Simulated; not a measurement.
**Phonon-limited resistivity of GdPd3 (Pm-3m)**

Wanted: the electron–phonon coupling λ, α²F(ω) and the phonon-limited resistivity of GdPd3 (Pm-3m), on meshes from cheap to dear.

Calculated with an electronic-structure code; DFT PBEsol, scalar-relativistic, plane waves, PAW, the trivalent lanthanide norm-conserving with 4f in the core.

**1. The starting structure**

The structure is cubic, space group Pm-3m (No. 221). Conventional cell: a = 4.080 Å, b = 4.080 Å, c = 4.080 Å, α = 90.00°, β = 90.00°, γ = 90.00°. Gd has 12 Pd at 2.88 Å nearest. Nearest to Pd lie 4 Gd at 2.88 Å and 8 Pd at 2.88 Å. Farther neighbours are not listed.

**2. Relaxing cell and atoms**

Lattice constant and positions set the bands and the force constants, so the cell is relaxed first.

The input, input.yaml:

```yaml
crystal:
  lattice:
    - [4.08, 0.0, 0.0]
    - [0.0, 4.08, 0.0]
    - [0.0, 0.0, 4.08]
  atoms:
    - { symbol: Gd, position: [0.0, 0.0, 0.0] }
    - { symbol: Pd, position: [0.0, 0.5, 0.5] }
    - { symbol: Pd, position: [0.5, 0.0, 0.5] }
    - { symbol: Pd, position: [0.5, 0.5, 0.0] }
kpoints:
  mp_grid: { grid: [8, 8, 8] }
hamiltonian:
  xc: pbesol
  pseudopotentials:
    kind: paw
    paw: { Gd: "pseudopotentials/pbe/nc/lanthanide_3plus/Gd.nc.paw" }
scf:
  occupations: { method: gaussian, width: 0.1 }
output:
  forces: true
  stress: true
  eigenvalues: true
relax:
  adjacent_minimum: "off"
  f_tol: 0.005
  max_steps: 80
  cell: { stress_tol: 0.05 }
```

Launch:

```bash
$ dft run input.yaml --threads 4 --pin off --max-ram 10240MiB --backend cpu --events-out ev --progress --plain --runs-dir out
```

Numbers of over 12 decimals in the logs are rounded to 6 here.

The log of the run:

```text
Warning: <dir> the record states the generating functional pbe (its physics header spells it `PBE`), which answers neither for hamiltonian.xc's functional nor for the pbesol family's — results may be inconsistent (PPs are generated against a specific XC)
Gd: read from a norm-conserving record beside PAW files; such a site has no one-centre terms, and under a hybrid no exact exchange with its core (scaled_semilocal), whatever hamiltonian.pseudopotentials.frozen_core_exchange says
Engine: dft, aarch64-unknown-linux-gnu
Pseudopotentials: kind: paw
Pseudopotential: Gd, nc, valence charge 11, recommended cutoff 707.496042 eV (normal), <dir>
Pseudopotential: Pd, paw, valence charge 18, recommended cutoff 420 eV (normal), Pd.paw
Functional definition: PBEsol
  exchange = pbesol_x
  correlation = pbesol_c
Crystal: 4 atoms, lattice volume = 67.917 Å³
Basis set: ecut = 707.496042 eV, 2945 PW (Γ), exchange–correlation on 72×72×72 points (8 copies of the dense FFT grid, shifted against one another)
Bands: 39, of which v1, the nominal top of the filled ones, is band 33 counted from 1 (32 counted from 0)
Symmetry: 48 space group operations
Space group: Pm-3m (ITA 221), of the structure as read, at distance tolerance 4.1e-5 Å
k-points: 35 of 512
Non-local potential: Gd, projectors of the file, l = 0: 2, l = 1: 2, l = 2: 2, l = 3: 1
Non-local potential: Pd, projectors of the file, l = 0: 2, l = 1: 2, l = 2: 2, l = 3: 1
PAW form: soft (Blöchl's): semilocal exchange-correlation on the pseudo side does not see the compensation charge
PAW frozen core: Pd, regenerated for the run's functional, and the local potential with it (the file was generated under x = pbe(κ = 0.804, μ = 0.219515), c = pbe(β = 0.066725))
PAW one-centre angular grid: Pd, 590 points (default); XC on 64 Gauss nodes
Initial density: superposition of atomic densities (chi_scale 0.1, normalization cell, long waves kept (reshape's long-wave potential 0.00 eV rms))
Initial wavefunctions: pseudopotential atomic-orbital guess
Functional: x = pbesol(κ = 0.804, μ = 0.123457), c = pbesol(β = 0.046)
SCF iter   1: F=—  HF=-21870.463174 eV  |F-HF|=—  |Δ(HF+E_count)|=         —  Δρ=3.34e-1  dr2=1.27e2  ethr=3.10e-3  ⟨swp⟩=6.9  Hψ=6013  notcnv=0
preconditioner: auto → Kerker (q_TF=auto, 2.708 Å⁻¹)  [metal: Δε(μ)=0.002 eV  Ē_g=8.514 eV  σ=0.100 eV  W_gap=0.01  n_scr=26 (ndim 8)  ℏωp=28.1 eV  f_vac=0.000  D(μ)=3.36/eV (n_scr^D=26)]
SCF iter   2: F=—  HF=-21855.253344 eV  |F-HF|=—  |Δ(HF+E_count)|=    1.52e1  Δρ=1.12e-1  dr2=1.38e1  ethr=3.10e-3  ⟨swp⟩=4.5  Hψ=3500  notcnv=0  defer=37
SCF iter   3: F=—  HF=-21853.157048 eV  |F-HF|=—  |Δ(HF+E_count)|=    2.10e0  Δρ=2.48e-2  dr2=5.68e-1  ethr=3.10e-3  ⟨swp⟩=3.0  Hψ=2510  notcnv=0  defer=50
SCF iter   4: F=—  HF=-21853.055960 eV  |F-HF|=—  |Δ(HF+E_count)|=   1.01e-1  Δρ=4.25e-3  dr2=1.62e-2  ethr=8.74e-4  ⟨swp⟩=2.8  Hψ=1991  notcnv=0  defer=52
SCF iter   5: F=—  HF=-21853.053224 eV  |F-HF|=—  |Δ(HF+E_count)|=   2.74e-3  Δρ=1.47e-3  dr2=1.87e-3  ethr=2.50e-5  ⟨swp⟩=2.1  Hψ=1986  notcnv=0  defer=52
SCF iter   6: F=—  HF=-21853.053110 eV  |F-HF|=—  |Δ(HF+E_count)|=   1.14e-4  Δρ=3.12e-4  dr2=7.14e-5  ethr=2.88e-6  ⟨swp⟩=2.0  Hψ=1840  notcnv=0  defer=52
SCF iter   7: F=—  HF=-21853.053120 eV  |F-HF|=—  |Δ(HF+E_count)|=   9.77e-6  Δρ=7.05e-5  dr2=4.36e-6  ethr=1.10e-7  ⟨swp⟩=2.2  Hψ=2275  notcnv=0  defer=52
SCF iter   8: F=—  HF=-21853.053119 eV  |F-HF|=—  |Δ(HF+E_count)|=   7.59e-7  Δρ=1.77e-5  dr2=3.71e-7  ethr=6.71e-9  ⟨swp⟩=2.1  Hψ=1942  notcnv=0  defer=52
SCF iter   9: F=-21853.053119 eV  HF=-21853.053119 eV  |F-HF|=6.58e-8  |Δ(HF+E_count)|=   9.78e-8  Δρ=6.51e-6  dr2=7.92e-8  ethr=1.54e-10  ⟨swp⟩=13.1  Hψ=7035  notcnv=0
SCF 1 converged in 9 iterations: F = -21853.053119 eV  dr2 = 7.92e-8
  greatest PAW one-centre occupation: 0.999 electrons in one spin orbital (limit 2), on the Pd atom at site 3 (counted from 0), in its partial waves of l = 0
relax step   1: F+E_penalty+E_count = -21853.05311884 eV  Δ(F+E_penalty+E_count) = +0.000e0 eV  max|allowed force component| = 5.095e-29 eV/Å  Δτ_max = 0.0000 Å  P = -1.093 GPa  Ω = 67.917 Å³  (9 SCF iters, dr2 threshold 1.00e-7 eV, accepted)
Crystal: 4 atoms, lattice volume = 66.546 Å³
Basis set: ecut = 707.496042 eV, 2897 PW (Γ), exchange–correlation on 72×72×72 points (8 copies of the dense FFT grid, shifted against one another)
Initial density: handed on by an earlier stage of this run
Initial wavefunctions: those handed on with the density
iter 1 solved again at ethr=4.90e-5 eV; its pass at ethr=3.10e-3 eV (dr2=3.18e-2 eV) is discarded
SCF iter   1: F=—  HF=-21853.056222 eV  |F-HF|=—  |Δ(HF+E_count)|=         —  Δρ=5.04e-3  dr2=3.13e-2  ethr=4.90e-5  ⟨swp⟩=2.0  Hψ=7158  notcnv=0
preconditioner: auto → Kerker (q_TF=auto, 2.718 Å⁻¹)  [metal: Δε(μ)=0.087 eV  Ē_g=9.203 eV  σ=0.100 eV  W_gap=0.45  n_scr=26 (ndim 8)  ℏωp=28.4 eV  f_vac=0.000  D(μ)=1.33/eV (n_scr^D=6)]
SCF iter   2: F=—  HF=-21853.051467 eV  |F-HF|=—  |Δ(HF+E_count)|=   4.76e-3  Δρ=2.54e-3  dr2=9.24e-3  ethr=4.82e-5  ⟨swp⟩=1.1  Hψ=1371  notcnv=0
preconditioner: auto → Resta (q_TF=auto, 2.718 Å⁻¹)  ε∞=10.5  [insulator: Δε(μ)=0.111 eV  Ē_g=9.219 eV  σ=0.100 eV  W_gap=0.56  n_scr=26 (ndim 8)  ℏωp=28.4 eV  f_vac=0.000  D(μ)=1.17/eV (n_scr^D=6)  ε∞_Penn≈10.5]
SCF iter   3: F=—  HF=-21853.050065 eV  |F-HF|=—  |Δ(HF+E_count)|=   1.40e-3  Δρ=9.05e-4  dr2=4.01e-4  ethr=1.42e-5  ⟨swp⟩=2.1  Hψ=1879  notcnv=0
SCF iter   4: F=—  HF=-21853.050073 eV  |F-HF|=—  |Δ(HF+E_count)|=   8.06e-6  Δρ=8.23e-4  dr2=4.84e-4  ethr=6.17e-7  ⟨swp⟩=2.1  Hψ=2446  notcnv=0
SCF iter   5: F=—  HF=-21853.049969 eV  |F-HF|=—  |Δ(HF+E_count)|=   1.04e-4  Δρ=5.02e-5  dr2=2.16e-6  ethr=6.17e-7  ⟨swp⟩=2.0  Hψ=1873  notcnv=0
SCF iter   6: F=—  HF=-21853.049990 eV  |F-HF|=—  |Δ(HF+E_count)|=   2.10e-5  Δρ=3.49e-5  dr2=7.88e-7  ethr=6.15e-10  ⟨swp⟩=8.4  Hψ=6707  notcnv=0
SCF iter   7: F=-21853.049990 eV  HF=-21853.049990 eV  |F-HF|=7.57e-9  |Δ(HF+E_count)|=   1.68e-7  Δρ=3.64e-6  dr2=9.11e-9  ethr=6.15e-10  ⟨swp⟩=6.1  Hψ=5042  notcnv=0
SCF 2 converged in 7 iterations: F = -21853.049990 eV  dr2 = 9.11e-9
relax step   2: F+E_penalty+E_count = -21853.04998965 eV  Δ(F+E_penalty+E_count) = +3.129e-3 eV  max|allowed force component| = 2.048e-29 eV/Å  Δτ_max = 0.0000 Å  P = +1.899 GPa  Ω = 66.546 Å³  energy of the carried Pulay correction = +7.298e-5 eV  (7 SCF iters, dr2 threshold 4.00e-7 eV, rejected (line search))
Crystal: 4 atoms, lattice volume = 67.410 Å³
iter 1 solved again at ethr=1.78e-5 eV; its pass at ethr=3.10e-3 eV (dr2=1.16e-2 eV) is discarded
SCF iter   1: F=—  HF=-21853.057319 eV  |F-HF|=—  |Δ(HF+E_count)|=         —  Δρ=3.05e-3  dr2=1.18e-2  ethr=1.78e-5  ⟨swp⟩=2.0  Hψ=7027  notcnv=0
preconditioner: auto → Resta (q_TF=auto, 2.712 Å⁻¹)  ε∞=10.5  [insulator: Δε(μ)=0.125 eV  Ē_g=9.185 eV  σ=0.100 eV  W_gap=0.59  n_scr=26 (ndim 8)  ℏωp=28.2 eV  f_vac=0.000  D(μ)=0.98/eV (n_scr^D=6)  ε∞_Penn≈10.5]
SCF iter   2: F=—  HF=-21853.055325 eV  |F-HF|=—  |Δ(HF+E_count)|=   1.99e-3  Δρ=1.43e-3  dr2=2.91e-3  ethr=1.78e-5  ⟨swp⟩=1.1  Hψ=1376  notcnv=0
SCF iter   3: F=—  HF=-21853.054953 eV  |F-HF|=—  |Δ(HF+E_count)|=   3.72e-4  Δρ=6.24e-4  dr2=2.00e-4  ethr=4.48e-6  ⟨swp⟩=2.0  Hψ=1888  notcnv=0
SCF iter   4: F=—  HF=-21853.055004 eV  |F-HF|=—  |Δ(HF+E_count)|=   5.07e-5  Δρ=7.48e-4  dr2=4.32e-4  ethr=3.07e-7  ⟨swp⟩=2.1  Hψ=2497  notcnv=0
SCF iter   5: F=—  HF=-21853.054916 eV  |F-HF|=—  |Δ(HF+E_count)|=   8.77e-5  Δρ=8.76e-5  dr2=6.34e-6  ethr=3.07e-7  ⟨swp⟩=2.0  Hψ=1945  notcnv=0
SCF iter   6: F=—  HF=-21853.054922 eV  |F-HF|=—  |Δ(HF+E_count)|=   6.35e-6  Δρ=3.16e-5  dr2=7.32e-7  ethr=9.75e-9  ⟨swp⟩=2.2  Hψ=1939  notcnv=0
SCF iter   7: F=—  HF=-21853.054929 eV  |F-HF|=—  |Δ(HF+E_count)|=   6.68e-6  Δρ=2.24e-6  dr2=2.92e-9  ethr=1.13e-9  ⟨swp⟩=2.2  Hψ=2131  notcnv=0
SCF iter   8: F=—  HF=-21853.054929 eV  |F-HF|=—  |Δ(HF+E_count)|=  5.89e-10  Δρ=4.47e-7  dr2=1.23e-10  ethr=4.50e-12  ⟨swp⟩=3.1  Hψ=2813  notcnv=0
SCF iter   9: F=-21853.054929 eV  HF=-21853.054929 eV  |F-HF|=2.91e-11  |Δ(HF+E_count)|=  1.46e-11  Δρ=1.83e-7  dr2=2.31e-11  ethr=1.00e-12  ⟨swp⟩=6.0  Hψ=5688  notcnv=0
SCF 3 converged in 9 iterations: F = -21853.054929 eV  dr2 = 2.31e-11
relax step   3: F+E_penalty+E_count = -21853.05492906 eV  Δ(F+E_penalty+E_count) = -1.810e-3 eV  max|allowed force component| = 3.642e-29 eV/Å  Δτ_max = 0.0000 Å  P = -0.026 GPa  Ω = 67.410 Å³  energy of the carried Pulay correction = +2.684e-5 eV  (9 SCF iters, accepted)
Initial wavefunctions: pseudopotential atomic-orbital guess (no wavefunctions were taken with the density)
iter 1 solved again at ethr=1.15e-7 eV; its pass at ethr=3.10e-3 eV (dr2=7.45e-5 eV) is discarded
SCF iter   1: F=—  HF=-21853.054895 eV  |F-HF|=—  |Δ(HF+E_count)|=         —  Δρ=3.46e-6  dr2=6.97e-10  ethr=1.15e-7  ⟨swp⟩=4.4  Hψ=10570  notcnv=0
eigensolver tolerance schedule: the retry pair's looser diagonalisation over-reported the residual by 106850.56 of it (diagonalisation noise at an unbounded share of the residual, at the tolerance the schedule requests for it); recorded, not acted on — ethr = c·dr2/N_el stays at c = 1.0e-1
preconditioner: auto → Resta (q_TF=auto, 2.712 Å⁻¹)  ε∞=10.5  [insulator: Δε(μ)=0.125 eV  Ē_g=9.163 eV  σ=0.100 eV  W_gap=0.61  n_scr=26 (ndim 8)  ℏωp=28.2 eV  f_vac=0.000  D(μ)=1.04/eV (n_scr^D=6)  ε∞_Penn≈10.5]
SCF iter   2: F=—  HF=-21853.054903 eV  |F-HF|=—  |Δ(HF+E_count)|=   7.76e-6  Δρ=1.82e-6  dr2=3.25e-10  ethr=1.07e-12  ⟨swp⟩=4.1  Hψ=4232  notcnv=0
SCF iter   3: F=—  HF=-21853.054903 eV  |F-HF|=—  |Δ(HF+E_count)|=  7.68e-10  Δρ=8.51e-7  dr2=7.31e-11  ethr=1.00e-12  ⟨swp⟩=1.0  Hψ=1365  notcnv=0
iter 4 did not close the SCF: its close was put off for the readings that it lacked (scf_convergence_deferred on its scf_iter line)
SCF iter   4: F=-21853.054903 eV  HF=-21853.054903 eV  |F-HF|=1.46e-11  |Δ(HF+E_count)|=  2.26e-10  Δρ=3.91e-8  dr2=7.48e-13  ethr=1.00e-12  ⟨swp⟩=1.1  Hψ=1369  notcnv=0
iter 5 did not close the SCF: its close was put off for the readings that it lacked (scf_convergence_deferred on its scf_iter line)
SCF iter   5: F=-21853.054903 eV  HF=-21853.054903 eV  |F-HF|=7.28e-12  |Δ(HF+E_count)|=    0.00e0  Δρ=1.66e-8  dr2=9.89e-14  ethr=1.00e-12  ⟨swp⟩=1.3  Hψ=1377  notcnv=0
iter 6 did not close the SCF: its close was put off for the readings that it lacked (scf_convergence_deferred on its scf_iter line)
SCF iter   6: F=-21853.054903 eV  HF=-21853.054903 eV  |F-HF|=0.00e0  |Δ(HF+E_count)|=  3.64e-12  Δρ=5.44e-9  dr2=1.68e-14  ethr=1.00e-12  ⟨swp⟩=1.3  Hψ=1407  notcnv=0
iter 7 did not close the SCF: its close was put off for the readings that it lacked (scf_convergence_deferred on its scf_iter line)
SCF iter   7: F=-21853.054903 eV  HF=-21853.054903 eV  |F-HF|=1.09e-11  |Δ(HF+E_count)|=  3.64e-12  Δρ=2.54e-9  dr2=3.49e-15  ethr=1.00e-12  ⟨swp⟩=1.2  Hψ=1396  notcnv=0
SCF iter   8: F=-21853.054903 eV  HF=-21853.054903 eV  |F-HF|=3.64e-12  |Δ(HF+E_count)|=  1.09e-11  Δρ=9.60e-10  dr2=4.02e-16  ethr=1.00e-12  ⟨swp⟩=3.2  Hψ=4226  notcnv=0
SCF 4 converged in 8 iterations: F = -21853.054903 eV  dr2 = 4.02e-16
  greatest PAW one-centre occupation: 0.999 electrons in one spin orbital (limit 2), on the Pd atom at site 1 (counted from 0), in its partial waves of l = 0
relax step   4: F+E_penalty+E_count = -21853.05490317 eV  Δ(F+E_penalty+E_count) = +2.589e-5 eV  max|allowed force component| = 3.031e-29 eV/Å  Δτ_max = 0.0000 Å  P = -0.026 GPa  Ω = 67.410 Å³  stress off target by 2.64e-2 GPa  SCF on the basis re-selected at this cell (its energy is not comparable with the rows above)  (8 SCF iters)
basis re-selected at this cell: Δ(F+E_penalty+E_count) = +2.589e-5 eV, ΔP = -0.000 GPa vs the last step (what re-selecting the basis moved, of the pressure what is left beyond the Pulay correction that the steps carried, after the strain that the cell walked since its last selection, with what the two solves' SCF thresholds leave and, on support functions, any second-order correction that the steps lacked; it is no m [...]
SCF converged after 8 iterations
Free energy (F): -21853.054903 eV
Harris-Foulkes:  -21853.054903 eV  (|F-HF|=3.64e-12)
Internal energy: -21853.049689 eV  (E = F + TS)
E sigma→0 (E₀):  -21853.052296 eV
Entropy (-TS):   -0.005214 eV (-1.304 meV/atom)
Fermi energy:    17.816882 eV
--- Per-component energies (eV) ---
  E_band       = -528.178791
  E_kinetic    = 1823.733612
  E_local      = -6413.912299  (includes V_loc(G=0)·N_el)
  E_nonlocal   = 696.760958
  E_hartree    = 2594.746302
  E_xc         = -785.119146
  E_vxc        = -831.600178  (∫ρ·V_xc dr)
  E_paw        = -11056.351641  (= ΣΔE_a)
  E_vpaw       = -992.653535  (= ΣTr[D̂ρ^β])
  E_aug_tail   = 0.000047  (compensation charges beyond the density's cutoff)
  E_ewald      = -8713.815095
  E_core_change = 0.907572  (= ΣΔE_core)
  E_smearing   = -0.005214  (= −TS)
  E_closure    = -0.000000  (closes the sum)
  Σ components = -21853.054903   (vs F -21853.054903, Δ=0.00e0)
--- Forces (eV/Å), atoms counted from 1 ---
  atom   1  Gd    -0.00000000     0.00000000    -0.00000000
  atom   2  Pd    -0.00000000    -0.00000000    -0.00000000
  atom   3  Pd    -0.00000000    -0.00000000     0.00000000
  atom   4  Pd    -0.00000000     0.00000000     0.00000000
  max |Σ_I F_I| component: 3.87e-29 eV/Å
--- Stress (GPa, compression-positive) ---
       -0.026357       0.000000       0.000000
        0.000000      -0.026357       0.000000
        0.000000       0.000000      -0.026357
  P = ⅓ Tr σ = -0.0264 GPa (-0.264 kbar)
--- Band table (eV; the first three rows and the last of 35) ---
  k-point 0: bands = [... 29 lower, 17.8603, 17.8603, 17.8603, 21.6606, 21.6606, 21.7394, 21.7394, 21.7394, ... 2 higher]
  k-point 1: bands = [... 29 lower, 17.5541, 17.5541, 17.8606, 20.3383, 21.5451, 21.5872, 21.5872, 22.4919, ... 2 higher]
  k-point 2: bands = [... 29 lower, 16.8717, 17.0518, 17.8614, 18.7350, 21.0283, 21.0283, 21.2524, 22.7102, ... 2 higher]
  k-point 34: bands = [... 29 lower, 17.5317, 17.5317, 18.6063, 20.2079, 20.2079, 20.2079, 20.6339, 20.6339, ... 2 higher]
--- Relaxed structure (3 steps of the walk, 2 accepted, 1 SCFs on fresh bases) ---
  F+E_penalty+E_count = -21853.05490317 eV   max|allowed force component| = 3.031e-29 eV/Å   (the final SCF, on the basis selected at the relaxed cell)
  cell:  # Å, volume = 67.4100 Å³
    - [4.069815, 0, 0]
    - [0, 4.069815, 0]
    - [0.0, 0, 4.069815]
  atoms:
    - { symbol: Gd, position: [0, 0, 0] }
    - { symbol: Pd, position: [0, 0.5, 0.5] }
    - { symbol: Pd, position: [0.5, 0, 0.5] }
    - { symbol: Pd, position: [0.5, 0.5, 0] }
```

It took 10 s on 4 threads of Arm Neoverse V2, shared host; peak memory 0.51 GiB; 40 s of CPU time.

The files freeze the 4f shell of Gd into the core, so its moment is left out.

The steps of the relaxation:

| step | energy less that of the first step (eV) | largest force component (eV/Å) | pressure (GPa) | volume (Å³) |
| --- | --- | --- | --- | --- |
| 1 | 0.0000 | 0.0000 | -1.09 | 67.92 |
| 2 | 0.0031 | 0.0000 | 1.90 | 66.55 |
| 3 | -0.0018 | 0.0000 | -0.03 | 67.41 |
| 4* | -0.0018 | 0.0000 | -0.03 | 67.41 |

Relaxation steps marked * repeat the geometry before them on a plane-wave basis chosen anew for their cell, so energy and pressure can jump there. Relaxation step 2 was tried and not accepted.

The run keeps the 48 symmetry operations that it works with, so distortions that break them were not tested.

| conventional cell, symmetrised | before | after | change |
| --- | --- | --- | --- |
| a (Å) | 4.080 | 4.070 | -0.2 % |
| b (Å) | 4.080 | 4.070 | -0.2 % |
| c (Å) | 4.080 | 4.070 | -0.2 % |
| volume (Å³/atom) | 16.98 | 16.85 | -0.7 % |

Final coordinates:

```xyz
4
Lattice="4.0698 0.0000 0.0000 0.0000 4.0698 0.0000 0.0000 0.0000 4.0698" Properties=species:S:1:pos:R:3 pbc="T T T"
Gd    0.0000    0.0000    0.0000
Pd    0.0000    2.0349    2.0349
Pd    2.0349    0.0000    2.0349
Pd    2.0349    2.0349    0.0000
```

This step gave:

```yaml
pressure: -0.02636 GPa
volume_per_atom: 16.85 Å³
metallic_on_mesh: yes
gap_on_the_k_mesh: 0 eV
```

The largest force is now zero by symmetry and the largest stress component 0.026 GPa, small enough for phonons.

[end of part 1 of 4]

[Logs are printed without paths, hosts, clocks, repeated set-up lines and the standing remarks that a program may print on its own settings, such as how far it seeks lower states.]

[Hosts, paths, dates, database ids (printed as entryN), source tags and the programs' standing remarks are cut or masked in the printed files.]
